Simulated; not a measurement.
# The stack of 1T-MnS2 under 2H-WSe2, shifted by two thirds of the diagonal between two gates, part 3 of 4

How do the bands of the stack of 1T-MnS2 under 2H-WSe2, shifted by two thirds of the diagonal follow a displacement field between two gates?

Plane-wave DFT, r2SCAN-D4, built-in PAW.

So far, gap along the path (eV): step 3 (gated layer, displacement field 0) 0.0949.

### Step 5. Gated layer, displacement field -1.81 V/nm

input.yaml reads:

```yaml
crystal:
  lattice:
    - [3.3235795213, 0.0, 0.0]
    - [-1.6617897607, 2.878304297, 0.0]
    - [0.0, 0.0, 48.5572291569]
  atoms:
    - { symbol: S, position: [0.6666666667, 0.3333333333, 0.40570684], spin: -0.07 }
    - { symbol: Mn, position: [0.0, 0.0, 0.432895576], spin: 2.96 }
    - { symbol: S, position: [0.3333333333, 0.6666666667, 0.4600966408], spin: -0.07 }
    - { symbol: Se, position: [0.0, 0.0, 0.5260788118] }
    - { symbol: W, position: [0.6666666667, 0.3333333333, 0.5601754123] }
    - { symbol: Se, position: [0.0, 0.0, 0.59429316] }
  periodic: [true, true, false]
  symmetry: { detect: true }
magnetization:
  spin_polarized: true
kpoints:
  mp_grid: { grid: [24, 24, 1] }
  band_path:
    path: [[0, 0, 0], [0.5, 0, 0], [0.33333333, 0.33333333, 0], [0, 0, 0]]
    npoints: 16
hamiltonian:
  xc: r2scan
  dispersion: d4
scf:
  occupations: { method: fermi_dirac, width: 0.02585 }
  convergence: { dr2_threshold: 1.0e-10 }
output:
  forces: true
  eigenvalues: true
  write_potential: true
  write_density: true
  volumetric_format: npy
external_charges:
  - { charge: 0, barrier: 10, axis: 3, height: 31.357, sigma: 0.25 }
  - { charge: 0.009566, axis: 3, height: 32.857, sigma: 0.33 }
  - { charge: 0, barrier: 10, axis: 3, height: 17.2, sigma: 0.25 }
  - { charge: -0.009566, axis: 3, height: 15.7, sigma: 0.33 }
```

Launch:

```console
dft run input.yaml --threads 4 --pin off --max-ram 12288MiB --backend cpu --events-out ev --progress --plain --runs-dir out
```

Numbers of over 12 decimals in the logs are rounded to 6 here.

Log:

```text
[...]
Crystal: 6 atoms, lattice volume = 464.512 Å³
Basis set: ecut = 500 eV, 11637 PW (Γ), exchange–correlation on 100×100×1440 points (64 copies of the dense FFT grid, shifted against one another)
Bands: 46, of which v1, the nominal top of the filled ones, is band 37 counted from 1 (36 counted from 0)
Symmetry: 6 space group operations
[...]
k-point 0 ↑: bands = [... 33 lower, -6.7097, -6.6002, -5.5403, -5.5403, -5.3150, -3.4406, -3.4406, -2.2381, ... 5 higher]
  k-point 1 ↑: bands = [... 33 lower, -6.7563, -6.4947, -5.6356, -5.5583, -5.3218, -3.5485, -3.4609, -2.2949, ... 5 higher]
  k-point 2 ↑: bands = [... 33 lower, -6.8486, -6.3868, -5.8733, -5.6145, -5.3692, -3.8288, -3.5148, -2.4289, ... 5 higher]
  k-point 60 ↓: bands = [... 33 lower, -7.7077, -5.3020, -4.1491, -3.6990, -3.6913, -3.6609, -3.1221, -3.0871, ... 5 higher]
[key lines of the parts left out:]
SCF converged after 20 iterations
Magnetization: 2.9997 μB (37.9998 up, 35.0002 down)
Free energy (F): -27073.974564 eV
Fermi energy:    -5.190781 eV
```

Elapsed: 3.8 min, on 4 threads of Intel Xeon 6975P-C (Granite Rapids), shared host; peak memory 3.3 GiB.

The gap, the smaller of path and mesh, is 0.221 eV.

### Step 6. Gated layer, displacement field 3.62 V/nm

input.yaml, as its differences from that of step 5:

```diff
@@ -35,4 +35,4 @@
   - { charge: 0, barrier: 10, axis: 3, height: 31.357, sigma: 0.25 }
-  - { charge: 0.009566, axis: 3, height: 32.857, sigma: 0.33 }
+  - { charge: -0.019133, axis: 3, height: 32.857, sigma: 0.33 }
   - { charge: 0, barrier: 10, axis: 3, height: 17.2, sigma: 0.25 }
-  - { charge: -0.009566, axis: 3, height: 15.7, sigma: 0.33 }
+  - { charge: 0.019133, axis: 3, height: 15.7, sigma: 0.33 }
```

Log:

```text
[...]
Crystal: 6 atoms, lattice volume = 464.512 Å³
Basis set: ecut = 500 eV, 11637 PW (Γ), exchange–correlation on 100×100×1440 points (64 copies of the dense FFT grid, shifted against one another)
Bands: 46, of which v1, the nominal top of the filled ones, is band 37 counted from 1 (36 counted from 0)
Symmetry: 6 space group operations
[...]
k-point 0 ↑: bands = [... 33 lower, -6.5785, -6.5785, -5.6571, -5.6571, -5.1910, -3.5519, -3.5519, -2.1039, ... 5 higher]
  k-point 1 ↑: bands = [... 33 lower, -6.6251, -6.4107, -5.7462, -5.6749, -5.2037, -3.6598, -3.5722, -2.1593, ... 5 higher]
  k-point 2 ↑: bands = [... 33 lower, -6.7555, -6.3062, -5.9693, -5.7306, -5.2564, -3.9397, -3.6261, -2.2804, ... 5 higher]
  k-point 60 ↓: bands = [... 33 lower, -7.5664, -5.1727, -4.2590, -3.7953, -3.7801, -3.5759, -3.2251, -3.2100, ... 5 higher]
[key lines of the parts left out:]
SCF converged after 19 iterations
Magnetization: 2.9814 μB (37.9907 up, 35.0093 down)
Free energy (F): -27073.967346 eV
Fermi energy:    -5.186599 eV
```

Run time: 3.9 min. Hardware: 4 threads; peak memory 3.4 GiB.

There is no gap.

### Step 7. Gated layer, displacement field -3.62 V/nm

input.yaml, as its differences from that of step 6:

```diff
@@ -30,2 +30,3 @@
   eigenvalues: true
+  dos: { projected: true, e_range: [-3, 3], de: 0.01 }
   write_potential: true
@@ -33,6 +34,7 @@
   volumetric_format: npy
+  elf: true
 external_charges:
   - { charge: 0, barrier: 10, axis: 3, height: 31.357, sigma: 0.25 }
-  - { charge: -0.019133, axis: 3, height: 32.857, sigma: 0.33 }
+  - { charge: 0.019133, axis: 3, height: 32.857, sigma: 0.33 }
   - { charge: 0, barrier: 10, axis: 3, height: 17.2, sigma: 0.25 }
-  - { charge: 0.019133, axis: 3, height: 15.7, sigma: 0.33 }
+  - { charge: -0.019133, axis: 3, height: 15.7, sigma: 0.33 }
```

Log:

```text
[...]
Crystal: 6 atoms, lattice volume = 464.512 Å³
Basis set: ecut = 500 eV, 11637 PW (Γ), exchange–correlation on 100×100×1440 points (64 copies of the dense FFT grid, shifted against one another)
Bands: 46, of which v1, the nominal top of the filled ones, is band 37 counted from 1 (36 counted from 0)
Symmetry: 6 space group operations
[...]
k-point 0 ↑: bands = [... 33 lower, -6.7973, -6.5934, -5.4647, -5.4647, -5.3851, -3.3648, -3.3648, -2.3277, ... 5 higher]
  k-point 1 ↑: bands = [... 33 lower, -6.8400, -6.5200, -5.5693, -5.4827, -5.3827, -3.4727, -3.3851, -2.3856, ... 5 higher]
  k-point 2 ↑: bands = [... 33 lower, -6.8650, -6.4173, -5.8100, -5.5390, -5.4286, -3.7531, -3.4390, -2.5270, ... 5 higher]
  k-point 60 ↓: bands = [... 33 lower, -7.7905, -5.3886, -4.0748, -3.7857, -3.6221, -3.5844, -3.0530, -3.0111, ... 5 higher]
[key lines of the parts left out:]
SCF converged after 21 iterations
Magnetization: 3.0000 μB (38.0000 up, 35.0000 down)
Free energy (F): -27073.954944 eV
Fermi energy:    -5.188645 eV
```

Run time: 3.8 min. Hardware: 4 threads; peak memory 3.4 GiB.

The density of states has structure finer than the step of the table below, so its rows give means over 0.2 eV, whole bins alone (the curve runs from -3 to 2.17 eV). Peaks (eV: height): total -2.55: 8.08, -2.34: 9.45, -1.66: 7.07, -1.18: 5.68, 1.32: 10.2, 1.71: 10.0, 2.08: 7.01; up -2.55: 5.21, -2.43: 3.79, -2.34: 5.69, -1.99: 3.40, -1.66: 4.43, -1.18: 3.73, 1.20: 4.21; down -2.29: 4.93, -1.69: 3.41, 1.32: 8.65, 1.60: 5.01, 1.71: 9.44, 1.95: 3.58, 2.16: 4.88.

Table of density of states by energy, zero at the Fermi level of the run, which the smearing sets inside the gap; means over each step; values in states/eV a cell:

| energy (eV) | total | up | down |
| --- | --- | --- | --- |
| -2.8 | 3.13 | 1.41 | 1.73 |
| -2.6 | 5.54 | 2.90 | 2.64 |
| -2.4 | 6.66 | 3.59 | 3.07 |
| -2.2 | 7.22 | 3.81 | 3.41 |
| -2.0 | 4.81 | 2.66 | 2.15 |
| -1.8 | 4.38 | 2.36 | 2.02 |
| -1.6 | 4.25 | 2.27 | 1.98 |
| -1.4 | 2.57 | 1.47 | 1.10 |
| -1.2 | 4.07 | 2.26 | 1.81 |
| -1.0 | 3.98 | 2.21 | 1.76 |
| -0.8 | 2.60 | 1.43 | 1.17 |
| -0.6 | 1.91 | 1.06 | 0.853 |
| -0.4 | 1.49 | 0.871 | 0.622 |
| -0.2 | 0.515 | 0.335 | 0.181 |
| 0.0 | 0 | 0 | 0 |
| 0.2 | 0.356 | 0.0105 | 0.345 |
| 0.4 | 1.75 | 0.861 | 0.887 |
| 0.6 | 3.07 | 1.53 | 1.54 |
| 0.8 | 2.61 | 1.25 | 1.36 |
| 1.0 | 2.50 | 1.26 | 1.24 |
| 1.2 | 3.22 | 2.62 | 0.596 |
| 1.4 | 5.77 | 1.74 | 4.03 |
| 1.6 | 4.62 | 0.702 | 3.92 |
| 1.8 | 2.80 | 0.869 | 1.93 |
| 2.0 | 4.68 | 2.04 | 2.64 |

The gap, the smaller of path and mesh, is 0.374 eV.

### Step 8. Gated layer, displacement field 5.43 V/nm

input.yaml, as its differences from that of step 7:

```diff
@@ -37,4 +37,4 @@
   - { charge: 0, barrier: 10, axis: 3, height: 31.357, sigma: 0.25 }
-  - { charge: 0.019133, axis: 3, height: 32.857, sigma: 0.33 }
+  - { charge: -0.028699, axis: 3, height: 32.857, sigma: 0.33 }
   - { charge: 0, barrier: 10, axis: 3, height: 17.2, sigma: 0.25 }
-  - { charge: -0.019133, axis: 3, height: 15.7, sigma: 0.33 }
+  - { charge: 0.028699, axis: 3, height: 15.7, sigma: 0.33 }
```

Log:

```text
[...]
Crystal: 6 atoms, lattice volume = 464.512 Å³
Basis set: ecut = 500 eV, 11637 PW (Γ), exchange–correlation on 100×100×1440 points (64 copies of the dense FFT grid, shifted against one another)
Bands: 46, of which v1, the nominal top of the filled ones, is band 37 counted from 1 (36 counted from 0)
Symmetry: 6 space group operations
[...]
k-point 0 ↑: bands = [... 33 lower, -6.5624, -6.5624, -5.6748, -5.6748, -5.1692, -3.5665, -3.5665, -2.0872, ... 5 higher]
  k-point 1 ↑: bands = [... 33 lower, -6.6090, -6.3941, -5.7631, -5.6926, -5.1825, -3.6743, -3.5867, -2.1427, ... 5 higher]
  k-point 2 ↑: bands = [... 33 lower, -6.7393, -6.2918, -5.9816, -5.7481, -5.2365, -3.9541, -3.6406, -2.2639, ... 5 higher]
  k-point 60 ↓: bands = [... 33 lower, -7.5429, -5.1568, -4.2741, -3.8102, -3.7988, -3.5642, -3.2397, -3.2306, ... 5 higher]
[key lines of the parts left out:]
SCF converged after 20 iterations
Magnetization: 2.9705 μB (37.9853 up, 35.0147 down)
Free energy (F): -27073.944142 eV
Fermi energy:    -5.185908 eV
```

The job ended after 3.6 min (4 threads; peak memory 3.3 GiB).

There is no gap.

### Step 9. The series together

This step: plane-wave DFT, r2SCAN-D4, built-in PAW; response to a displacement field between two gates.

The potential behind each gate is read from every run and counted from the uncharged case.

This step gave:

```yaml
electrostatic_distance_between_the_gates: 6.560 Å
geometric_distance_between_the_gates: 17.16 Å
```

Electron's potential behind the upper gate less behind the lower, less the value without field. The step of the electron's potential energy between the gates by displacement field D/eps0:

| displacement field D/eps0 (V/nm) | step of the electron's potential energy between the gates (eV) |
| --- | --- |
| -3.62 | -2.50 |
| -1.81 | -1.23 |
| 0.00 | 0 |
| 1.81 | 1.17 |
| 3.62 | 2.32 |
| 5.43 | 3.45 |

Table of total moment by displacement field D/eps0:

| displacement field D/eps0 (V/nm) | total moment (μB) |
| --- | --- |
| -3.62 | 3.00 |
| -1.81 | 3.00 |
| 0.00 | 3.00 |
| 1.81 | 2.99 |
| 3.62 | 2.98 |
| 5.43 | 2.97 |

By hand: 5.43 V/nm over the 17.16 Å between the sheets would give 9.31 V in vacuum; the run has 3.45 V, as over 6.36 Å.

### Step 10. Varying the input

This step: plane-wave DFT, r2SCAN-D4, built-in PAW.

A run with a changed input: it repeats the earlier run at 1.81 V/nm with basis.ecutrho_ratio to 8, scf.algorithm to density_mixing and scf.n_extra_bands to 2.

input.yaml, the sections that differ from step 8:

```yaml
scf:
  occupations: { method: fermi_dirac, width: 0.02585 }
  convergence: { dr2_threshold: 1.0e-10 }
  algorithm: density_mixing
  n_extra_bands: 2
output:
  forces: true
  eigenvalues: true
  write_potential: true
  write_density: true
  volumetric_format: npy
external_charges:
  - { charge: 0, barrier: 10, axis: 3, height: 31.357, sigma: 0.25 }
  - { charge: -0.009566, axis: 3, height: 32.857, sigma: 0.33 }
  - { charge: 0, barrier: 10, axis: 3, height: 17.2, sigma: 0.25 }
  - { charge: 0.009566, axis: 3, height: 15.7, sigma: 0.33 }
basis:
  ecutrho_ratio: 8
# crystal, magnetization, kpoints, hamiltonian: as in step 8
```

Log:

```text
Warning: the band count 39 (scf.n_extra_bands) hosts the net moment |M| = 2.8200 μB (N_el = 73) but caps the reachable moment at 2·n_bands − N_el = 5.0000 μB, below the 46 bands that the automatic rule leaves for it — a moment growing past the seed, or the majority channel's smearing tail, pins there with fewer empty majority states than that count leaves; raise or omit scf.n_extra_bands unless the cap is intended
[...]
Crystal: 6 atoms, lattice volume = 464.512 Å³
Basis set: ecut = 500 eV, 11637 PW (Γ), exchange–correlation on 144×144×2048 points (64 copies of the dense FFT grid, shifted against one another)
Bands: 39, of which v1, the nominal top of the filled ones, is band 37 counted from 1 (36 counted from 0)
Symmetry: 6 space group operations
[...]
k-points: 61 of 576 (time reversal used)
[...]
Starting moments: Σ|m| = 3.1 μB on 3 of 6 sites
[...]
SCF iter   1: F=—  HF=-27071.598085 eV  |F-HF|=—  |Δ(HF+E_count)|=         —  Δρ=1.30e-2 (↑1.11e-2 ↓1.30e-2)  dr2=3.51e0  dr2_τ=2.43e-2  dr2_m=2.42e-1  M=2.816 μB ∫|m|=3.378 μB  β_m=1.00  ethr=3.10e-3  ⟨swp⟩=11.8  Hψ=32565  notcnv=0
[...]
SCF iter  21: F=-27073.980316 eV  HF=-27073.980316 eV  |F-HF|=3.57e-10  |Δ(HF+E_count)|=  1.13e-10  Δρ=3.69e-8 (↑3.08e-8 ↓3.69e-8)  dr2=4.16e-11  dr2_τ=1.15e-13  dr2_m=1.31e-13  M=2.991 μB ∫|m|=3.452 μB  ethr=1.00e-12  ⟨swp⟩=12.0  Hψ=41332  notcnv=0
[...]
SCF 1 converged in 21 iterations: F = -27073.980316 eV  dr2 = 4.16e-11
[...]
SCF converged after 21 iterations
Magnetization: 2.9908 μB (37.9954 up, 35.0046 down)
Absolute magnetization: 3.4520 μB (∫|ρ↑−ρ↓|, with the PAW one-centre terms)
[...]
Per-site moments (μB) at R_I (Å): [(-0.070365, 0.960781), (2.964317, 0.960781), (-0.072811, 0.960921), (-0.0023549, 1.045441), (-0.00320612, 1.045441), (-0.000391316, 1.045717)]
Free energy (F): -27073.980316 eV
[...]
Internal energy: -27073.979190 eV  (E = F + TS)
E sigma→0 (E₀):  -27073.979753 eV
Entropy (-TS):   -0.001125 eV (-0.188 meV/atom)
Fermi energy:    -5.188111 eV
[...]
--- Forces (eV/Å), atoms and charges each counted from 1 ---
  atom   1  S      0.00000000     0.00000000     0.07250619
  atom   2  Mn    -0.00000000    -0.00000000     0.02372846
  atom   3  S      0.00000000    -0.00000000    -0.00330345
  atom   4  Se     0.00000000    -0.00000000     0.00623716
  atom   5  W      0.00000000     0.00000000    -0.02789361
  atom   6  Se    -0.00000000    -0.00000000    -0.09911407
  external charge   1     0.00000000     0.00000000     0.12180185
  external charge   2     0.00000000     0.00000000    -0.00086651
  external charge   3     0.00000000     0.00000000    -0.09396456
  external charge   4     0.00000000     0.00000000     0.00086462
  max |Σ_I F_I| component, the external charges' with the atoms': 3.92e-6 eV/Å
--- Band table (eV; the first three rows and the last of 122) ---
  k-point 0 ↑: bands = [... 33 lower, -6.6024, -6.5907, -5.6347, -5.6347, -5.2184, -3.5324]
  k-point 1 ↑: bands = [... 33 lower, -6.6491, -6.4318, -5.7249, -5.6525, -5.2301, -3.6402]
  k-point 2 ↑: bands = [... 33 lower, -6.7796, -6.3254, -5.9524, -5.7085, -5.2815, -3.9202]
  k-point 60 ↓: bands = [... 33 lower, -7.5967, -5.1963, -4.2392, -3.7761, -3.7568, -3.5961]
```

Wall time 3.3 min (4 threads); peak memory 5 GiB; 13 min of CPU time.

This step gave:

```
energy at zero smearing                                                             : -27073.9798 eV
total moment                                                                        : 2.991 μB
site moments                                                                        : -0.07036, 2.964, -0.07281, -0.002355, -0.003206, -3.91e-4 μB
potential beyond the upper barrier and gate, less the barrier, from the Fermi level : 5.630 eV
```

Deep bands are left out, so band numbers here count from the lowest band kept and differ from the log's. Electronic bands along the path, in eV, zero at the Fermi level; # counts the bands kept:

| point | up #14 | up #15 | up #16 | up #17 | down #11 | down #13 | down #14 | down #15 |
| --- | --- | --- | --- | --- | --- | --- | --- | --- |
| Γ | -0.45 | -0.45 | -0.03 | 1.66 | -0.52 | -0.09 | 0.22 | 0.22 |
| halfway | -1.43 | -1.18 | -0.89 | 0.37 | -1.82 | -0.89 | 0.30 | 1.29 |
| M | -2.17 | -1.13 | -1.01 | 1.11 | -2.14 | -1.01 | 0.01 | 1.15 |
| halfway | -2.42 | -2.18 | -0.42 | 0.55 | -2.78 | -0.41 | 0.62 | 1.18 |
| K | -2.52 | -2.41 | -0.02 | 0.49 | -3.10 | -0.01 | 0.95 | 1.41 |
| halfway | -1.44 | -1.22 | -0.84 | 0.51 | -1.69 | -0.84 | 0.73 | 1.17 |
| Γ | -0.45 | -0.45 | -0.03 | 1.66 | -0.52 | -0.09 | 0.22 | 0.22 |

(Part 3 of 4 ends here.)

[Logs are printed without paths, hosts, clocks, repeated set-up lines and the standing remarks that a program may print on its own settings, such as how far it seeks lower states.]

[Hosts, paths, dates, database ids (printed as entryN), source tags and the programs' standing remarks are cut or masked in the printed files.]

[Maps of the electrostatic potential energy from the program leave out the sawtooth potential of an applied field or a dipole correction, so their vacuum need not be flat; planar profiles and work functions include it.]
